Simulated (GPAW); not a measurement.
## Work function of Mo2NOS MXene monolayer at several levels

How far do functional and basis move the work function of Mo2NOS MXene monolayer?

Calculated with GPAW 26.7.0; GPAW, PAW setups; layer in a repeated cell with vacuum, relaxation of atoms and in-plane cell, in the first sound run; inputs show where later runs differ.

### Step 1. The starting structure

The cell holds 5 atoms: 1 S, 2 Mo, 1 N and 1 O. Cell: a = 2.953 Å, b = 2.953 Å, c = 19.201 Å, α = 90.0°, β = 90.0°, γ = 120.0°. Vacuum lies along c.

### Step 2. Relaxation

Forces are removed first; all later runs use this geometry.

File run.py:

```python
import json
import numpy as np
from ase import Atoms
from ase.filters import FrechetCellFilter
from ase.optimize import BFGS
from gpaw import GPAW, PW

slab = Atoms(
    ['S', 'Mo', 'N', 'Mo', 'O'],
    positions=[
        [-0.00000, 1.70505, 7.00000],
        [1.47662, 0.85253, 8.73980],
        [0.00000, 0.00000, 9.90507],
        [-0.00000, 1.70505, 11.07033],
        [1.47662, 0.85253, 12.20123]],
    cell=[[2.95324, 0.0, 0.0], [-1.47662, 2.55758, 0.0], [0.0, 0.0, 19.2012]],
    pbc=[True, True, True])

slab.calc = GPAW(mode=PW(600), xc='PBE', kpts={'size': (12, 12, 1), 'gamma': True},
                 occupations={'name': 'fermi-dirac', 'width': 0.05}, nbands='160%',
                 convergence={'density': 1e-05}, maxiter=200,
                 symmetry={'tolerance': 1e-3}, txt='slab.txt')
result = {}
# The in-plane cell is free; stress needs a cell that repeats along all three vectors
path = []
opt = BFGS(FrechetCellFilter(slab, mask=[1, 1, 0, 0, 0, 1]), maxstep=0.2)
opt.attach(lambda: path.append((slab.get_potential_energy(), slab.positions.tolist(), slab.get_forces().tolist())))
result['relaxed'] = bool(opt.run(fmax=0.02, steps=45))
result['path'] = path
result['cell'] = slab.cell.tolist()
print('in-plane lattice', slab.cell.cellpar().round(4)[[0, 1, 5]])
energy = slab.get_potential_energy()
fermi = slab.calc.get_fermi_level()
v = slab.calc.get_electrostatic_potential().mean((0, 1)) - fermi
n = slab.calc.get_pseudo_density().mean((0, 1))
L = slab.cell[2, 2]
z = np.arange(len(v)) * L / len(v)
low, high = slab.positions[:, 2].min(), slab.positions[:, 2].max()
below, above = np.interp([low - 4.8, high + 4.8], z, v)
slopes = [np.interp(x, z, np.gradient(v, z)) for x in (low - 4.8, high + 4.8)]
eps = np.array([[slab.calc.get_eigenvalues(k, s) for k in range(len(slab.calc.get_ibz_k_points()))]
                for s in range(slab.calc.get_number_of_spins())]) - fermi
top, bottom = eps[eps < 0].max(), eps[eps > 0].min()
dipole = slab.get_dipole_moment()[2]
print(f'energy {energy:.4f} eV, Fermi level {fermi:.4f} eV, dipole {dipole:.5f} e A')
print(f'potential 4.8 A off the faces, from the Fermi level: lower {below:.4f} eV, upper {above:.4f} eV')
print(f'slope of the potential there: lower {slopes[0]:.5f}, upper {slopes[1]:.5f} eV/A')
print(f'nearest levels on the mesh: {top:.4f} and {bottom:.4f} eV')
print('magnetic moment', round(slab.get_magnetic_moment(), 3))
result.update(energy=energy, fermi=fermi, dipole=dipole, below=below, above=above, slopes=slopes, edges=[top, bottom],
              z=z.tolist(), v=v.tolist(), n=n.tolist(), positions=slab.positions.tolist(),
              forces=slab.get_forces(apply_constraint=False).tolist(), moments=slab.get_magnetic_moments().tolist())
json.dump(result, open('result.json', 'w'))
```

Launch:

```
$ OMP_NUM_THREADS=1 OPENBLAS_NUM_THREADS=1 python run.py
```

Log:

```text
Step          Energy          fmax
BFGS:    0      -42.724055        3.461224
BFGS:    1      -43.005526        2.472314
BFGS:    2      -43.304337        1.575788
BFGS:    3      -43.348660        1.034899
BFGS:    4      -43.403695        0.224736
BFGS:    5      -43.409407        0.296757
BFGS:    6      -43.417976        0.394577
BFGS:    7      -43.423314        0.436495
BFGS:    8      -43.414113        0.354005
BFGS:    9      -43.413567        0.250568
BFGS:   10      -43.408760        0.140767
BFGS:   11      -43.408630        0.112949
BFGS:   12      -43.409127        0.029036
BFGS:   13      -43.409987        0.019998
in-plane lattice [  2.9393   2.9393 120.    ]
energy -43.3961 eV, Fermi level 1.3752 eV, dipole -0.08883 e A
potential 4.8 A off the faces, from the Fermi level: lower 5.4948 eV, upper 5.9397 eV
slope of the potential there: lower -0.11226, upper -0.11124 eV/A
nearest levels on the mesh: -0.0004 and 0.0752 eV
magnetic moment 0.0
```

The job ended after 15 min (1 thread of Intel Xeon Platinum 8488C (Sapphire Rapids), shared host; peak memory 0.47 GiB).

This run has no spin polarisation, although Mo can carry a moment.

Numbers from this step:

| Quantity | Value |
| --- | --- |
| dipole along the normal | -0.08883 e·Å |
| levels nearest the Fermi level on the mesh | -3.60e-4, 0.07524 eV from the Fermi level |

Table of electrostatic potential energy of an electron (without an applied field's), less the Fermi level, planar mean by z:

```tsv
z (Å)	electrostatic potential energy of an electron (without an applied field's), less the Fermi level, planar mean (eV)
0.0	5.72
0.5	5.66
1.0	5.61
1.5	5.55
2.0	5.50
2.5	5.44
3.0	5.38
3.5	5.33
4.0	5.26
4.5	5.17
5.0	4.96
5.5	4.15
6.0	0.443
6.5	-13.9
7.0	-19.2
7.5	-6.31
8.0	-15.0
8.5	-27.2
9.0	-12.8
9.5	-5.58
10.0	-13.6
10.5	-8.36
11.0	-22.9
11.5	-24.0
12.0	-9.85
12.5	-10.4
13.0	3.05
13.5	5.86
14.0	6.22
14.5	6.23
15.0	6.18
15.5	6.13
16.0	6.08
16.5	6.02
17.0	5.96
17.5	5.91
18.0	5.85
18.5	5.80
19.0	5.74
```

The pseudo valence density, planar mean oscillates, so the rows of the table below give means over windows of 0.5 Å about each position, cut where the curve ends. Its maxima inside the range that stand out by 2 % of the span (Å: e/Å³): 7.20: 0.575, 8.40: 1.83, 9.94: 0.768, 11.31: 1.85, 12.34: 1.01. Its minima: 7.54: 0.522, 9.26: 0.485, 10.46: 0.611, 12.00: 0.784.

The pseudo valence density, planar mean by z; means over each step:

```tsv
z (Å)	pseudo valence density, planar mean (e/Å³)
3.5	1.1e-4
4.0	5.3e-4
4.5	0.00255
5.0	0.0126
5.5	0.0619
6.0	0.240
6.5	0.444
7.0	0.518
7.5	0.544
8.0	0.908
8.5	1.66
9.0	0.778
9.5	0.579
10.0	0.743
10.5	0.667
11.0	1.33
11.5	1.42
12.0	0.854
12.5	0.883
13.0	0.325
13.5	0.0496
14.0	0.00701
14.5	0.00108
15.0	1.8e-4
```

The relaxation lowered the energy of the cell by 0.689 eV (energies extrapolated to zero smearing; the optimiser's log prints free energies). The largest force left on a free atom is 0.020 eV/Å.

### Step 3. The slab's potential

The work function is the vacuum plateau of the electrostatic potential less the Fermi level; a dipole layer lets the two faces have plateaus of their own.

This step: GPAW, PAW setups; slab in vacuum (GPAW 26.7.0).

The cell differs from the one that the last finished run ended in (c 19.201 → 19.618 Å).

Changes to run.py since step 2:

```diff
@@ -3,4 +3,2 @@
 from ase import Atoms
-from ase.filters import FrechetCellFilter
-from ase.optimize import BFGS
 from gpaw import GPAW, PW
@@ -10,23 +8,16 @@
     positions=[
-        [-0.00000, 1.70505, 7.00000],
-        [1.47662, 0.85253, 8.73980],
-        [0.00000, 0.00000, 9.90507],
-        [-0.00000, 1.70505, 11.07033],
-        [1.47662, 0.85253, 12.20123]],
-    cell=[[2.95324, 0.0, 0.0], [-1.47662, 2.55758, 0.0], [0.0, 0.0, 19.2012]],
-    pbc=[True, True, True])
+        [-0.00000, 1.69701, 7.00000],
+        [1.46966, 0.84851, 8.66128],
+        [-0.00000, -0.00000, 10.13573],
+        [-0.00000, 1.69701, 11.46004],
+        [1.46966, 0.84851, 12.61845]],
+    cell=[[2.93931, -0.0, 0.0], [-1.46966, 2.54552, 0.0], [0.0, 0.0, 19.6184]],
+    pbc=[True, True, False])
 
-slab.calc = GPAW(mode=PW(600), xc='PBE', kpts={'size': (12, 12, 1), 'gamma': True},
+slab.calc = GPAW(mode=PW(500), xc='PBE', kpts={'size': (12, 12, 1), 'gamma': True},
                  occupations={'name': 'fermi-dirac', 'width': 0.05}, nbands='160%',
                  convergence={'density': 1e-05}, maxiter=200,
+                 poissonsolver={'dipolelayer': 'xy'},
                  symmetry={'tolerance': 1e-3}, txt='slab.txt')
 result = {}
-# The in-plane cell is free; stress needs a cell that repeats along all three vectors
-path = []
-opt = BFGS(FrechetCellFilter(slab, mask=[1, 1, 0, 0, 0, 1]), maxstep=0.2)
-opt.attach(lambda: path.append((slab.get_potential_energy(), slab.positions.tolist(), slab.get_forces().tolist())))
-result['relaxed'] = bool(opt.run(fmax=0.02, steps=45))
-result['path'] = path
-result['cell'] = slab.cell.tolist()
-print('in-plane lattice', slab.cell.cellpar().round(4)[[0, 1, 5]])
 energy = slab.get_potential_energy()
```

Log:

```text
energy -42.6274 eV, Fermi level 1.2140 eV, dipole -0.05525 e A
potential 4.8 A off the faces, from the Fermi level: lower 5.0762 eV, upper 6.4078 eV
slope of the potential there: lower -0.00067, upper 0.00055 eV/A
nearest levels on the mesh: -0.0033 and 0.0758 eV
magnetic moment 0.0
```

Run time: 58 s. Hardware: 1 thread; peak memory 0.23 GiB.

This step gave:

| Property | Result |
| --- | --- |
| dipole along the normal | -0.05525 e·Å |
| levels nearest the Fermi level on the mesh | -0.003256, 0.07581 eV from the Fermi level |
| upper work function | 6.408 eV |
| lower work function | 5.076 eV |

Electrostatic potential energy of an electron (without an applied field's), less the Fermi level, planar mean against z:

```tsv
z (Å)	electrostatic potential energy of an electron (without an applied field's), less the Fermi level, planar mean (eV)
0.0	5.74
0.5	5.08
1.0	5.08
1.5	5.08
2.0	5.08
2.5	5.08
3.0	5.08
3.5	5.07
4.0	5.07
4.5	5.05
5.0	4.96
5.5	4.54
6.0	2.50
6.5	-6.57
7.0	-23.2
7.5	-8.92
8.0	-9.31
8.5	-25.4
9.0	-19.7
9.5	-6.00
10.0	-11.9
10.5	-8.16
11.0	-16.0
11.5	-27.9
12.0	-13.6
12.5	-11.7
13.0	-0.551
13.5	5.39
14.0	6.25
14.5	6.38
15.0	6.40
15.5	6.41
16.0	6.41
16.5	6.41
17.0	6.41
17.5	6.41
18.0	6.41
18.5	6.41
19.0	6.41
19.5	5.97
```

Pseudo valence density, planar mean against z:

```tsv
z (Å)	pseudo valence density, planar mean (e/Å³)
0.00	0
0.56	0
1.12	0
1.49	0
2.06	2.2e-6
2.62	4.4e-6
3.18	2.4e-5
3.74	1.2e-4
4.11	3.8e-4
4.67	0.00211
5.23	0.0123
5.79	0.0734
6.35	0.329
6.91	0.441
7.29	0.566
7.85	0.523
8.41	1.39
8.97	1.23
9.53	0.486
9.90	0.699
10.46	0.696
11.02	0.903
11.58	1.74
12.14	0.769
12.52	0.999
13.08	0.420
13.64	0.0477
14.20	0.00538
14.76	6.7e-4
15.32	9.1e-5
15.69	2.8e-5
16.26	6.6e-6
16.82	0
17.38	0
17.94	0
18.31	0
18.87	0
19.43	0
```

Force by atom:

```tsv
atom	x (eV/Å)	y (eV/Å)	z (eV/Å)	size
S1	0.0000	0.0000	0.0036	0.0036
Mo2	0.0000	0.0000	-0.0216	0.0216
N3	0.0000	0.0000	-0.0574	0.0574
Mo4	0.0000	0.0000	0.0633	0.0633
O5	0.0000	0.0000	-0.0038	0.0038
```

The potential is flat to 6.7e-4 eV/Å where it is read, so the vacuum is wide enough.

### Step 4. Self-consistent run: xc = "LDA"

The same geometry under LDA, to see how far the functional moves the levels against the vacuum.

Changes to run.py since step 3:

```diff
@@ -16,3 +16,3 @@
 
-slab.calc = GPAW(mode=PW(500), xc='PBE', kpts={'size': (12, 12, 1), 'gamma': True},
+slab.calc = GPAW(mode=PW(500), xc='LDA', kpts={'size': (12, 12, 1), 'gamma': True},
                  occupations={'name': 'fermi-dirac', 'width': 0.05}, nbands='160%',
```

Log:

```text
energy -47.8827 eV, Fermi level 0.9251 eV, dipole -0.05933 e A
potential 4.8 A off the faces, from the Fermi level: lower 5.3297 eV, upper 6.7599 eV
slope of the potential there: lower -0.00069, upper 0.00055 eV/A
nearest levels on the mesh: -0.0022 and 0.0776 eV
magnetic moment 0.0
```

Wall time 51 s (1 thread); peak memory 0.23 GiB.

Numbers from this step:

```yaml
dipole_along_the_normal: -0.05933 e·Å
levels_nearest_the_fermi_level_on_the_mesh: -0.002160, 0.07761 eV from the Fermi level
upper_work_function: 6.760 eV
lower_work_function: 5.330 eV
```

The electrostatic potential energy of an electron (without an applied field's), less the Fermi level, planar mean oscillates, so the rows of the table below give means over windows of 1 Å about each position, cut where the curve ends. Its maxima inside the range that stand out by 2 % of the span (Å: eV): 7.8: -5.90, 9.6: -5.00, 10.6: -7.41, 12.2: -9.29. Its minima: 7.0: -23.0, 8.7: -27.1, 10.2: -13.7, 11.5: -27.8, 12.5: -11.7.

Electrostatic potential energy of an electron (without an applied field's), less the Fermi level, planar mean against z; means over each step:

```tsv
z (Å)	electrostatic potential energy of an electron (without an applied field's), less the Fermi level, planar mean (eV)
0	5.60
1	5.33
2	5.33
3	5.33
4	5.32
5	5.16
6	1.55
7	-16.1
8	-11.9
9	-18.1
10	-9.22
11	-16.7
12	-15.9
13	-1.93
14	6.49
15	6.75
16	6.76
17	6.76
18	6.76
19	6.69
```

The pseudo valence density, planar mean oscillates, so the rows of the table below give means over windows of 1.12 Å about each position, cut where the curve ends. Its maxima inside the range that stand out by 2 % of the span (Å: e/Å³): 7.5: 0.566, 8.6: 1.83, 10.3: 0.760, 11.4: 1.83, 12.5: 0.998. Its minima: 7.8: 0.524, 9.5: 0.488, 10.7: 0.613, 12.1: 0.771.

The pseudo valence density, planar mean by z; means over each step:

```tsv
z (Å)	pseudo valence density, planar mean (e/Å³)
2.80	1.2e-5
3.92	3.4e-4
5.04	0.0116
6.16	0.237
7.28	0.515
8.40	1.22
9.52	0.678
10.64	0.779
11.76	1.27
12.88	0.639
14.00	0.0255
15.12	3.5e-4
16.24	7.9e-6
```

Force by atom:

```tsv
atom	x (eV/Å)	y (eV/Å)	z (eV/Å)	size
S1	0.000	0.000	0.677	0.677
Mo2	0.000	0.000	0.061	0.061
N3	0.000	0.000	0.037	0.037
Mo4	0.000	0.000	0.180	0.180
O5	0.000	0.000	-0.954	0.954
```

The upper face's work function is 6.760 eV, against 6.408 eV in the first plane-wave PBE run at this geometry.

### Step 5. Self-consistent run: xc = "RPBE"

The same geometry under RPBE, to see how far the functional moves the levels against the vacuum.

Changes to run.py since step 4:

```diff
@@ -16,3 +16,3 @@
 
-slab.calc = GPAW(mode=PW(500), xc='LDA', kpts={'size': (12, 12, 1), 'gamma': True},
+slab.calc = GPAW(mode=PW(500), xc='RPBE', kpts={'size': (12, 12, 1), 'gamma': True},
                  occupations={'name': 'fermi-dirac', 'width': 0.05}, nbands='160%',
```

Log:

```text
energy -40.2276 eV, Fermi level 1.3202 eV, dipole -0.05388 e A
potential 4.8 A off the faces, from the Fermi level: lower 4.9736 eV, upper 6.2722 eV
slope of the potential there: lower -0.00068, upper 0.00055 eV/A
nearest levels on the mesh: -0.0059 and 0.0747 eV
magnetic moment 0.0
```

The job ended after 52 s (1 thread; peak memory 0.23 GiB).

This step gave:

* dipole along the normal: -0.05388 e·Å
* levels nearest the Fermi level on the mesh: -0.005870, 0.07471 eV from the Fermi level
* upper work function: 6.272 eV
* lower work function: 4.974 eV

The upper face's work function is 6.272 eV, against 6.408 eV in the first plane-wave PBE run at this geometry.

### Step 6. Self-consistent run: xc = "vdW-DF2"

The same geometry under vdW-DF2, to see how far the functional moves the levels against the vacuum (the van der Waals functionals take revPBE setups).

Changes to run.py since step 5:

```diff
@@ -16,3 +16,3 @@
 
-slab.calc = GPAW(mode=PW(500), xc='RPBE', kpts={'size': (12, 12, 1), 'gamma': True},
+slab.calc = GPAW(mode=PW(500), xc='vdW-DF2', kpts={'size': (12, 12, 1), 'gamma': True},
                  occupations={'name': 'fermi-dirac', 'width': 0.05}, nbands='160%',
```

Log:

```text
energy -252.6862 eV, Fermi level 0.9415 eV, dipole -0.05959 e A
potential 4.8 A off the faces, from the Fermi level: lower 5.4892 eV, upper 6.9260 eV
slope of the potential there: lower -0.00091, upper 0.00064 eV/A
nearest levels on the mesh: -0.0085 and 0.0599 eV
magnetic moment 0.0
```

It took 71 s on 1 thread; peak memory 0.38 GiB.

This step gave:

* dipole along the normal: -0.05959 e·Å
* levels nearest the Fermi level on the mesh: -0.008484, 0.05990 eV from the Fermi level
* upper work function: 6.926 eV
* lower work function: 5.489 eV

The electrostatic potential energy of an electron (without an applied field's), less the Fermi level, planar mean oscillates, so the rows of the table below give means over windows of 1 Å about each position, cut where the curve ends. Its maxima inside the range that stand out by 2 % of the span (Å: eV): 7.8: -6.28, 9.6: -5.45, 10.6: -7.80, 12.2: -9.58. Its minima: 7.0: -23.1, 8.7: -27.5, 10.2: -13.9, 11.5: -28.2, 12.5: -11.8.

Table of electrostatic potential energy of an electron (without an applied field's), less the Fermi level, planar mean by z; means over each step:

```tsv
z (Å)	electrostatic potential energy of an electron (without an applied field's), less the Fermi level, planar mean (eV)
0	5.76
1	5.49
2	5.49
3	5.49
4	5.48
5	5.29
6	1.57
7	-16.2
8	-12.3
9	-18.6
10	-9.57
11	-17.2
12	-16.3
13	-1.94
14	6.62
15	6.91
16	6.92
17	6.93
18	6.93
19	6.86
```

The upper face's work function is 6.926 eV, against 6.408 eV in the first plane-wave PBE run at this geometry.

### Step 7. OptPBE vdW: xc = "optPBE-vdW"

The same geometry under optPBE-vdW, to see how far the functional moves the levels against the vacuum (the van der Waals functionals take revPBE setups).

Changes to run.py since step 6:

```diff
@@ -16,3 +16,3 @@
 
-slab.calc = GPAW(mode=PW(500), xc='vdW-DF2', kpts={'size': (12, 12, 1), 'gamma': True},
+slab.calc = GPAW(mode=PW(500), xc='optPBE-vdW', kpts={'size': (12, 12, 1), 'gamma': True},
                  occupations={'name': 'fermi-dirac', 'width': 0.05}, nbands='160%',
```

Log:

```text
energy -79.1530 eV, Fermi level 1.0225 eV, dipole -0.05711 e A
potential 4.8 A off the faces, from the Fermi level: lower 5.3227 eV, upper 6.6993 eV
slope of the potential there: lower -0.00073, upper 0.00056 eV/A
nearest levels on the mesh: -0.0108 and 0.0695 eV
magnetic moment 0.0
```

Run time: 90 s. Hardware: 1 thread; peak memory 0.38 GiB.

This step gave:

| Quantity | Value |
| --- | --- |
| dipole along the normal | -0.05711 e·Å |
| levels nearest the Fermi level on the mesh | -0.01078, 0.06948 eV from the Fermi level |
| upper work function | 6.699 eV |
| lower work function | 5.323 eV |

The upper face's work function is 6.699 eV, against 6.408 eV in the first plane-wave PBE run at this geometry.

### Step 8. Self-consistent run: xc = "revPBE"

The same geometry under revPBE, to see how far the functional moves the levels against the vacuum.

Changes to run.py since step 7:

```diff
@@ -16,3 +16,3 @@
 
-slab.calc = GPAW(mode=PW(500), xc='optPBE-vdW', kpts={'size': (12, 12, 1), 'gamma': True},
+slab.calc = GPAW(mode=PW(500), xc='revPBE', kpts={'size': (12, 12, 1), 'gamma': True},
                  occupations={'name': 'fermi-dirac', 'width': 0.05}, nbands='160%',
```

Log:

```text
energy -40.6399 eV, Fermi level 1.3097 eV, dipole -0.05408 e A
potential 4.8 A off the faces, from the Fermi level: lower 4.9734 eV, upper 6.2768 eV
slope of the potential there: lower -0.00067, upper 0.00055 eV/A
nearest levels on the mesh: -0.0053 and 0.0748 eV
magnetic moment 0.0
```

Run time: 53 s. Hardware: 1 thread; peak memory 0.23 GiB.

Numbers from this step:

| Item | Value |
| --- | --- |
| dipole along the normal | -0.05408 e·Å |
| levels nearest the Fermi level on the mesh | -0.005305, 0.07482 eV from the Fermi level |
| upper work function | 6.277 eV |
| lower work function | 4.973 eV |

The electrostatic potential energy of an electron (without an applied field's), less the Fermi level, planar mean by z:

```tsv
z (Å)	electrostatic potential energy of an electron (without an applied field's), less the Fermi level, planar mean (eV)
0.0	5.63
0.5	4.97
1.0	4.97
1.5	4.97
2.0	4.97
2.5	4.97
3.0	4.97
3.5	4.97
4.0	4.97
4.5	4.95
5.0	4.86
5.5	4.45
6.0	2.42
6.5	-6.63
7.0	-23.2
7.5	-8.98
8.0	-9.36
8.5	-25.4
9.0	-19.7
9.5	-6.07
10.0	-12.0
10.5	-8.23
11.0	-16.1
11.5	-28.0
12.0	-13.7
12.5	-11.8
13.0	-0.647
13.5	5.27
14.0	6.12
14.5	6.25
15.0	6.27
15.5	6.27
16.0	6.28
16.5	6.28
17.0	6.28
17.5	6.28
18.0	6.28
18.5	6.28
19.0	6.28
19.5	5.85
```

The upper face's work function is 6.277 eV, against 6.408 eV in the first plane-wave PBE run at this geometry.

(Part 1 of 2 ends here.)

[Logs are printed without paths, hosts, clocks, repeated set-up lines and the standing remarks that a program may print on its own settings, such as how far it seeks lower states.]

[Hosts, paths, dates, database ids (printed as entryN), source tags and the programs' standing remarks are cut or masked in the printed files.]
